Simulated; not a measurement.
# A breaking trace: apex to apex contact, between Rh (111) faces with pyramids, part 7 of 7

Wanted: the geometry, energy and conductance at each step of a pull.

DFT PBE, plane waves, PAW; relaxation of a junction, electrodes held but for their tips (the session's first sound run).

So far, conductance of the junction (G₀): step 3 (transmission, displacement 0 Å) 2.25; step 9 (displacement 0.9 Å) 0.811; step 11 (displacement 1.2 Å) 0.551; step 13 (displacement 1.5 Å) 0.339; step 15 (displacement 1.9 Å) 0.163.

**16. Relaxing the junction, displacement 2.4 Å**

This step: DFT PBE, plane waves, PAW; relaxation of a junction, electrodes held but for their tips.

The electrodes are moved to a displacement of 2.4 Å, starting from the last relaxed geometry, with the added length put in thirds behind each tip atom and into one gap between the tips; the free atoms then relax.

The cell differs from the one that the last finished run ended in (c 23.929 → 24.429 Å).

input.yaml reads:

```yaml
crystal:
  lattice:
    - [8.1246569158, 0.0, 0.0]
    - [4.0623284579, 7.0361592861, 0.0]
    - [0.0, 0.0, 24.4290856394]
  atoms:
    - { symbol: Rh, position: [0.722222222, 0.722222222, 0.0] }
    - { symbol: Rh, position: [0.722222222, 0.055555556, 0.0] }
    - { symbol: Rh, position: [0.722222222, 0.388888889, 0.0] }
    - { symbol: Rh, position: [0.055555556, 0.722222222, 0.0] }
    - { symbol: Rh, position: [0.055555556, 0.055555556, 0.0] }
    - { symbol: Rh, position: [0.055555556, 0.388888889, 0.0] }
    - { symbol: Rh, position: [0.388888889, 0.722222222, 0.0] }
    - { symbol: Rh, position: [0.388888889, 0.055555556, 0.0] }
    - { symbol: Rh, position: [0.388888889, 0.388888889, 0.0] }
    - { symbol: Rh, position: [0.833333333, 0.833333333, 0.090517163] }
    - { symbol: Rh, position: [0.833333333, 0.166666667, 0.090517163] }
    - { symbol: Rh, position: [0.833333333, 0.5, 0.090517163] }
    - { symbol: Rh, position: [0.166666667, 0.833333333, 0.090517163] }
    - { symbol: Rh, position: [0.166666667, 0.166666667, 0.090517163] }
    - { symbol: Rh, position: [0.166666667, 0.5, 0.090517163] }
    - { symbol: Rh, position: [0.5, 0.833333333, 0.090517163] }
    - { symbol: Rh, position: [0.5, 0.166666667, 0.090517163] }
    - { symbol: Rh, position: [0.5, 0.5, 0.090517163] }
    - { symbol: Rh, position: [0.944444444, 0.944444444, 0.181034326] }
    - { symbol: Rh, position: [0.944444444, 0.277777778, 0.181034326] }
    - { symbol: Rh, position: [0.944444444, 0.611111111, 0.181034326] }
    - { symbol: Rh, position: [0.277777778, 0.944444444, 0.181034326] }
    - { symbol: Rh, position: [0.277777778, 0.277777778, 0.181034326] }
    - { symbol: Rh, position: [0.277777778, 0.611111111, 0.181034326] }
    - { symbol: Rh, position: [0.611111111, 0.944444444, 0.181034326] }
    - { symbol: Rh, position: [0.611111111, 0.277777778, 0.181034326] }
    - { symbol: Rh, position: [0.611111111, 0.611111111, 0.181034326] }
    - { symbol: Rh, position: [0.394443568, 0.394443568, 0.265854461] }
    - { symbol: Rh, position: [0.711112864, 0.394443568, 0.265854461] }
    - { symbol: Rh, position: [0.394443568, 0.711112864, 0.265854461] }
    - { symbol: Rh, position: [0.5, 0.5, 0.355224024] }
    - { symbol: Rh, position: [0.5, 0.5, 0.554258812] }
    - { symbol: Rh, position: [0.605556432, 0.605556432, 0.643628376] }
    - { symbol: Rh, position: [0.288887136, 0.605556432, 0.643628376] }
    - { symbol: Rh, position: [0.605556432, 0.288887136, 0.643628376] }
    - { symbol: Rh, position: [0.388888889, 0.388888889, 0.72844851] }
    - { symbol: Rh, position: [0.388888889, 0.722222222, 0.72844851] }
    - { symbol: Rh, position: [0.388888889, 0.055555556, 0.72844851] }
    - { symbol: Rh, position: [0.722222222, 0.388888889, 0.72844851] }
    - { symbol: Rh, position: [0.722222222, 0.722222222, 0.72844851] }
    - { symbol: Rh, position: [0.722222222, 0.055555556, 0.72844851] }
    - { symbol: Rh, position: [0.055555556, 0.388888889, 0.72844851] }
    - { symbol: Rh, position: [0.055555556, 0.722222222, 0.72844851] }
    - { symbol: Rh, position: [0.055555556, 0.055555556, 0.72844851] }
    - { symbol: Rh, position: [0.5, 0.5, 0.818965674] }
    - { symbol: Rh, position: [0.5, 0.833333333, 0.818965674] }
    - { symbol: Rh, position: [0.5, 0.166666667, 0.818965674] }
    - { symbol: Rh, position: [0.833333333, 0.5, 0.818965674] }
    - { symbol: Rh, position: [0.833333333, 0.833333333, 0.818965674] }
    - { symbol: Rh, position: [0.833333333, 0.166666667, 0.818965674] }
    - { symbol: Rh, position: [0.166666667, 0.5, 0.818965674] }
    - { symbol: Rh, position: [0.166666667, 0.833333333, 0.818965674] }
    - { symbol: Rh, position: [0.166666667, 0.166666667, 0.818965674] }
    - { symbol: Rh, position: [0.611111111, 0.611111111, 0.909482837] }
    - { symbol: Rh, position: [0.611111111, 0.944444444, 0.909482837] }
    - { symbol: Rh, position: [0.611111111, 0.277777778, 0.909482837] }
    - { symbol: Rh, position: [0.944444444, 0.611111111, 0.909482837] }
    - { symbol: Rh, position: [0.944444444, 0.944444444, 0.909482837] }
    - { symbol: Rh, position: [0.944444444, 0.277777778, 0.909482837] }
    - { symbol: Rh, position: [0.277777778, 0.611111111, 0.909482837] }
    - { symbol: Rh, position: [0.277777778, 0.944444444, 0.909482837] }
    - { symbol: Rh, position: [0.277777778, 0.277777778, 0.909482837] }
kpoints:
  mp_grid: { grid: [2, 2, 1] }
scf:
  occupations: { method: fermi_dirac, width: 0.1 }
hamiltonian:
  xc: pbe
relax:
  constraints:
    - { sites: [0, 1, 2, 3, 4, 5, 6, 7, 8, 9, 10, 11, 12, 13, 14, 15, 16, 17, 18, 19, 20, 21, 22, 23, 24, 25, 26, 35, 36, 37, 38, 39, 40, 41, 42, 43, 44, 45, 46, 47, 48, 49, 50, 51, 52, 53, 54, 55, 56, 57, 58, 59, 60, 61] }
  f_tol: 0.05
  max_steps: 45
```

On the command line:

```bash
$ dft run input.yaml --threads 16 --pin off --max-ram 61440MiB --backend cuda --events-out ev --progress --plain --runs-dir out --max-vram 78GiB
```

Numbers of over 12 decimals in the logs are rounded to 6 here.

The log of the run:

```text
[...]
Crystal: 62 atoms, lattice volume = 1396.522 Å³
Basis set: ecut = 420 eV, 27279 PW (Γ), exchange–correlation on 120×120×360 points (8 copies of the dense FFT grid, shifted against one another)
Bands: 633, of which v1, the nominal top of the filled ones, is band 527 counted from 1 (526 counted from 0)
Symmetry: 12 space group operations
[...]
k-points: 2 of 4
[...]
- { symbol: Rh, position: [0.388889, 0.055556, -1.6129031969780794e-10] }
    - { symbol: Rh, position: [0.388889, 0.388889, -1.6129031969780794e-10] }
    - { symbol: Rh, position: [0.833333, 0.833333, 0.090517] }
    - { symbol: Rh, position: [0.833333333, 0.166667, 0.090517] }
    - { symbol: Rh, position: [0.833333, 0.500000, 0.090517] }
[...]
- { symbol: Rh, position: [0.944444, 0.277778, 0.909483] }
    - { symbol: Rh, position: [0.277777778, 0.611111, 0.909483] }
    - { symbol: Rh, position: [0.277778, 0.944444, 0.909483] }
    - { symbol: Rh, position: [0.277778, 0.277778, 0.909483] }
[key lines of the parts left out:]
SCF converged after 6 iterations
```

The job ended after 3.4 s (1 × NVIDIA GB200 with 16 threads of Arm Neoverse V2, shared host; peak memory 1.6 GiB; 8.3 s of CPU time).

The largest force component on a free atom ends at 0.002 eV/Å, under the limit of 0.05. The apex atoms end 5.20 Å apart.

**17. The series together**

Times are for 1 × NVIDIA GB200 with 16 threads of Arm Neoverse V2, shared host. The series side by side:

```csv
no.,displacement (Å),energy at zero smearing less the lowest (eV),time,memory (GiB)
1,0,0,4.1 s,1.5
2,0.3,0.3843,5.8 s,1.6
3,0.6,0.6748,5.1 s,1.5
4,0.9,0.8650,3 s,1.5
5,1.2,0.9782,4.3 s,1.5
6,1.5,1.044,3.3 s,1.5
7,1.9,1.088,3.4 s,1.5
8,2.4,1.110,3.4 s,1.6
```

**18. The open system, displacement 2.4 Å**

This step: DFT PBE, plane waves, PAW; transmission of a junction between electrodes.

The transmission is computed for this geometry in the same way.

input.yaml reads:

```yaml
crystal:
  lattice:
    - [8.1246569158, 0.0, 0.0]
    - [4.0623284579, 7.0361592861, 0.0]
    - [0.0, 0.0, 24.4290856394]
  atoms:
    - { symbol: Rh, position: [0.722222222, 0.722222222, -2.0e-10] }
    - { symbol: Rh, position: [0.722222222, 0.055555556, -2.0e-10] }
    - { symbol: Rh, position: [0.722222222, 0.388888889, -2.0e-10] }
    - { symbol: Rh, position: [0.055555556, 0.722222222, -2.0e-10] }
    - { symbol: Rh, position: [0.0555555557, 0.0555555557, -2.0e-10] }
    - { symbol: Rh, position: [0.0555555557, 0.3888888887, -2.0e-10] }
    - { symbol: Rh, position: [0.388888889, 0.722222222, -2.0e-10] }
    - { symbol: Rh, position: [0.3888888887, 0.0555555557, -2.0e-10] }
    - { symbol: Rh, position: [0.388888889, 0.388888889, -2.0e-10] }
    - { symbol: Rh, position: [0.8333333333, 0.8333333333, 0.0905171628] }
    - { symbol: Rh, position: [0.833333333, 0.166666667, 0.0905171628] }
    - { symbol: Rh, position: [0.833333333, 0.5, 0.0905171628] }
    - { symbol: Rh, position: [0.166666667, 0.833333333, 0.0905171628] }
    - { symbol: Rh, position: [0.1666666667, 0.1666666667, 0.0905171628] }
    - { symbol: Rh, position: [0.166666667, 0.5, 0.0905171628] }
    - { symbol: Rh, position: [0.5, 0.833333333, 0.0905171628] }
    - { symbol: Rh, position: [0.5, 0.166666667, 0.0905171628] }
    - { symbol: Rh, position: [0.5, 0.5, 0.0905171628] }
    - { symbol: Rh, position: [0.9444444443, 0.9444444443, 0.1810343263] }
    - { symbol: Rh, position: [0.944444444, 0.277777778, 0.1810343263] }
    - { symbol: Rh, position: [0.9444444443, 0.6111111113, 0.1810343263] }
    - { symbol: Rh, position: [0.277777778, 0.944444444, 0.1810343263] }
    - { symbol: Rh, position: [0.277777778, 0.277777778, 0.1810343263] }
    - { symbol: Rh, position: [0.277777778, 0.611111111, 0.1810343263] }
    - { symbol: Rh, position: [0.6111111113, 0.9444444443, 0.1810343263] }
    - { symbol: Rh, position: [0.611111111, 0.277777778, 0.1810343263] }
    - { symbol: Rh, position: [0.611111111, 0.611111111, 0.1810343263] }
    - { symbol: Rh, position: [0.394360733, 0.394360733, 0.2657449547] }
    - { symbol: Rh, position: [0.7112785339, 0.394360733, 0.2657449547] }
    - { symbol: Rh, position: [0.394360733, 0.7112785339, 0.2657449547] }
    - { symbol: Rh, position: [0.5, 0.5, 0.3482905427] }
    - { symbol: Rh, position: [0.5, 0.5, 0.5611922939] }
    - { symbol: Rh, position: [0.605639267, 0.605639267, 0.6437378819] }
    - { symbol: Rh, position: [0.2887214661, 0.605639267, 0.6437378819] }
    - { symbol: Rh, position: [0.605639267, 0.2887214661, 0.6437378819] }
    - { symbol: Rh, position: [0.388888889, 0.388888889, 0.7284485103] }
    - { symbol: Rh, position: [0.388888889, 0.722222222, 0.7284485103] }
    - { symbol: Rh, position: [0.3888888887, 0.0555555557, 0.7284485103] }
    - { symbol: Rh, position: [0.722222222, 0.388888889, 0.7284485103] }
    - { symbol: Rh, position: [0.722222222, 0.722222222, 0.7284485103] }
    - { symbol: Rh, position: [0.722222222, 0.055555556, 0.7284485103] }
    - { symbol: Rh, position: [0.0555555557, 0.3888888887, 0.7284485103] }
    - { symbol: Rh, position: [0.055555556, 0.722222222, 0.7284485103] }
    - { symbol: Rh, position: [0.0555555557, 0.0555555557, 0.7284485103] }
    - { symbol: Rh, position: [0.5, 0.5, 0.8189656738] }
    - { symbol: Rh, position: [0.5, 0.833333333, 0.8189656738] }
    - { symbol: Rh, position: [0.5, 0.166666667, 0.8189656738] }
    - { symbol: Rh, position: [0.833333333, 0.5, 0.8189656738] }
    - { symbol: Rh, position: [0.8333333333, 0.8333333333, 0.8189656738] }
    - { symbol: Rh, position: [0.833333333, 0.166666667, 0.8189656738] }
    - { symbol: Rh, position: [0.166666667, 0.5, 0.8189656738] }
    - { symbol: Rh, position: [0.166666667, 0.833333333, 0.8189656738] }
    - { symbol: Rh, position: [0.1666666667, 0.1666666667, 0.8189656738] }
    - { symbol: Rh, position: [0.611111111, 0.611111111, 0.9094828368] }
    - { symbol: Rh, position: [0.6111111113, 0.9444444443, 0.9094828368] }
    - { symbol: Rh, position: [0.611111111, 0.277777778, 0.9094828368] }
    - { symbol: Rh, position: [0.9444444443, 0.6111111113, 0.9094828368] }
    - { symbol: Rh, position: [0.9444444443, 0.9444444443, 0.9094828368] }
    - { symbol: Rh, position: [0.944444444, 0.277777778, 0.9094828368] }
    - { symbol: Rh, position: [0.277777778, 0.611111111, 0.9094828368] }
    - { symbol: Rh, position: [0.277777778, 0.944444444, 0.9094828368] }
    - { symbol: Rh, position: [0.277777778, 0.277777778, 0.9094828368] }
kpoints:
  mp_grid: { grid: [4, 4, 1] }
scf:
  occupations: { method: fermi_dirac, width: 0.1 }
hamiltonian:
  xc: pbe
output:
  transmission:
    leads: [[53, 0]]
    e_range: [-0.42, 0.42]
    de: 0.035
    kmesh: [4, 4]
  write_potential: true
  write_density: true
  volumetric_format: npy
```

The log of the run:

```text
[...]
Crystal: 62 atoms, lattice volume = 1396.522 Å³
Basis set: ecut = 420 eV, 27279 PW (Γ)
Bands: 633, of which v1, the nominal top of the filled ones, is band 527 counted from 1 (526 counted from 0)
Symmetry: 12 space group operations
[...]
k-points: 4 of 16
[...]
transmission: 172 of 172 steps passed
[...]
SCF converged after 10 iterations
[...]
--- Transmission ---
  basis      : 499 plane waves across, 43 finite elements along
  points     : 4, standing for a mesh of 4 x 4
  on the GPU : 4 of these points
[...]
filled         : 22.8 meV under the level at which it is neutral
    channels       : 1.462500e1 a spin
[...]
junction   : crystal 0 to crystal 0, -0.41 to 21.81 Å
    transmission   : 6.620225e-2 a spin
[...]
resistance     : 1.2138e-1 Ω µm² beyond half of each lead's own
```

It took 1.9 min on 1 × NVIDIA GB200 with 16 threads; peak memory 6.3 GiB.

Table of transmission, one spin by energy, zero at the Fermi level:

| energy (eV) | transmission, one spin |
| --- | --- |
| -0.420 | 0.0150 |
| -0.385 | 0.0160 |
| -0.350 | 0.0152 |
| -0.315 | 0.0215 |
| -0.280 | 0.0279 |
| -0.245 | 0.0315 |
| -0.210 | 0.0330 |
| -0.175 | 0.0346 |
| -0.140 | 0.0333 |
| -0.105 | 0.0437 |
| -0.070 | 0.0548 |
| -0.035 | 0.0544 |
| 0.000 | 0.0662 |
| 0.035 | 0.0570 |
| 0.070 | 0.0666 |
| 0.105 | 0.0873 |
| 0.140 | 0.0810 |
| 0.175 | 0.0865 |
| 0.210 | 0.0789 |
| 0.245 | 0.0768 |
| 0.280 | 0.0924 |
| 0.315 | 0.0992 |
| 0.350 | 0.0996 |
| 0.385 | 0.111 |
| 0.420 | 0.127 |

The conductance is 0.0605 G₀. The conductance is 0.37 times that of the last run that gave one. The lead's Hamiltonian steps by 29.6 meV, which the program calls too much for a lead. The largest term of the program's error estimate is 198 %, from band edges of the leads and from resonances.

**19. The series together**

Times are for 1 × NVIDIA GB200 with 16 threads of Arm Neoverse V2, shared host. The runs compared:

```csv
no.,displacement (Å),conductance at 300 K (G₀),time,memory (GiB)
1,0,2.249,2 min,6.3
2,0.3,1.599,2 min,6.2
3,0.6,1.097,1.9 min,6.2
4,0.9,0.8108,1.8 min,6.3
5,1.2,0.5510,1.9 min,6.3
6,1.5,0.3389,1.9 min,6.4
7,1.9,0.1633,1.9 min,6.4
8,2.4,0.06053,1.9 min,6.3
```

The runs together. Table of transmission by energy, zero at the Fermi level:

| energy (eV) | 0 | 0.3 | 0.9 | 1.2 | 1.9 | 2.4 |
| --- | --- | --- | --- | --- | --- | --- |
| -0.420 | 2.51 | 2.12 | 0.419 | 0.205 | 0.0437 | 0.0150 |
| -0.385 | 2.45 | 1.95 | 0.433 | 0.217 | 0.0472 | 0.0160 |
| -0.350 | 2.24 | 1.68 | 0.426 | 0.222 | 0.0455 | 0.0152 |
| -0.315 | 2.31 | 1.76 | 0.532 | 0.297 | 0.0656 | 0.0215 |
| -0.280 | 2.36 | 1.70 | 0.595 | 0.349 | 0.0834 | 0.0279 |
| -0.245 | 2.32 | 1.61 | 0.610 | 0.369 | 0.0914 | 0.0315 |
| -0.210 | 2.42 | 1.60 | 0.566 | 0.348 | 0.0979 | 0.0330 |
| -0.175 | 2.30 | 1.45 | 0.571 | 0.340 | 0.088 | 0.0346 |
| -0.140 | 2.07 | 1.42 | 0.628 | 0.377 | 0.0946 | 0.0333 |
| -0.105 | 1.99 | 1.44 | 0.730 | 0.465 | 0.123 | 0.0437 |
| -0.070 | 2.12 | 1.55 | 0.782 | 0.517 | 0.149 | 0.0548 |
| -0.035 | 2.14 | 1.50 | 0.766 | 0.508 | 0.147 | 0.0544 |
| 0.000 | 2.29 | 1.62 | 0.864 | 0.593 | 0.178 | 0.0662 |
| 0.035 | 2.29 | 1.47 | 0.746 | 0.509 | 0.153 | 0.0570 |
| 0.070 | 2.40 | 1.82 | 0.865 | 0.593 | 0.179 | 0.0666 |
| 0.105 | 2.31 | 2.37 | 0.999 | 0.690 | 0.226 | 0.0873 |
| 0.140 | 2.30 | 2.33 | 1.04 | 0.661 | 0.216 | 0.0810 |
| 0.175 | 2.26 | 2.20 | 1.14 | 0.741 | 0.227 | 0.0865 |
| 0.210 | 2.29 | 2.20 | 1.14 | 0.730 | 0.211 | 0.0789 |
| 0.245 | 2.27 | 2.64 | 1.21 | 0.739 | 0.206 | 0.0768 |
| 0.280 | 2.02 | 2.49 | 1.40 | 0.825 | 0.244 | 0.0924 |
| 0.315 | 1.99 | 2.42 | 1.63 | 0.980 | 0.272 | 0.0992 |
| 0.350 | 2.19 | 2.55 | 1.75 | 1.02 | 0.271 | 0.0996 |
| 0.385 | 2.22 | 2.52 | 1.87 | 1.18 | 0.307 | 0.111 |
| 0.420 | 2.00 | 2.29 | 1.97 | 1.32 | 0.353 | 0.127 |

**20. Results**

```
conductance at 0 Å                                              : 2.25 G₀
conductance at 0.3 Å                                            : 1.60 G₀
conductance at 0.6 Å                                            : 1.10 G₀
conductance at 0.9 Å                                            : 0.811 G₀
conductance at 1.2 Å                                            : 0.551 G₀
conductance at 1.5 Å                                            : 0.339 G₀
conductance at 1.9 Å                                            : 0.163 G₀
conductance at 2.4 Å                                            : 0.0605 G₀
largest mean force between two steps, from the relaxed energies : 2.05 nN
```

In words: Along the trace the conductance goes from 2.25 G₀ to 0.0605 G₀. The mean force, from the relaxations' energies at zero smearing, peaks at 2.05 nN between 0 and 0.3 Å and falls to 0.07 nN by the last step, so the contact gives way after its peak and the current then tunnels. Over the last step the conductance falls by a factor 2.7 while the apex atoms part by 0.51 Å, or 2.0 per Å; vacuum tunnelling through a barrier of 4 to 5 eV gives about 2 per Å. From the first step to the last, the distance that grows most is that between the two tip atoms, from 2.48 to 5.20 Å. The largest force falls in the first interval, so the trace may begin past the contact's plateau. Only 8 atoms are free, and every relaxation keeps 12 symmetry operations or more, which bars some slips and sideways moves. On the relaxations' thin mesh such forces are good to some tenths of a nN. Each step is relaxed from the one before without thermal motion; a real trace also samples thermal rearrangements. Transport is coherent and elastic here: the atoms are frozen, so scattering by vibrations plays no part. The free region is short: held atoms still bear up to 0.8 eV/Å after a relaxation. In 8 runs the program finds the step of the lead's Hamiltonian too large, so longer leads may change the transmission. One term of the program's error estimate for a conductance, of a junction or of the perfect wire, exceeds 1000 % in this session. A junction with open d shells ran without spin, and none was tried there; atoms at the junction may want a moment.

[Logs are printed without paths, hosts, clocks, repeated set-up lines and the standing remarks that a program may print on its own settings, such as how far it seeks lower states.]

[Hosts, paths, dates, database ids (printed as entryN), source tags and the programs' standing remarks are cut or masked in the printed files.]
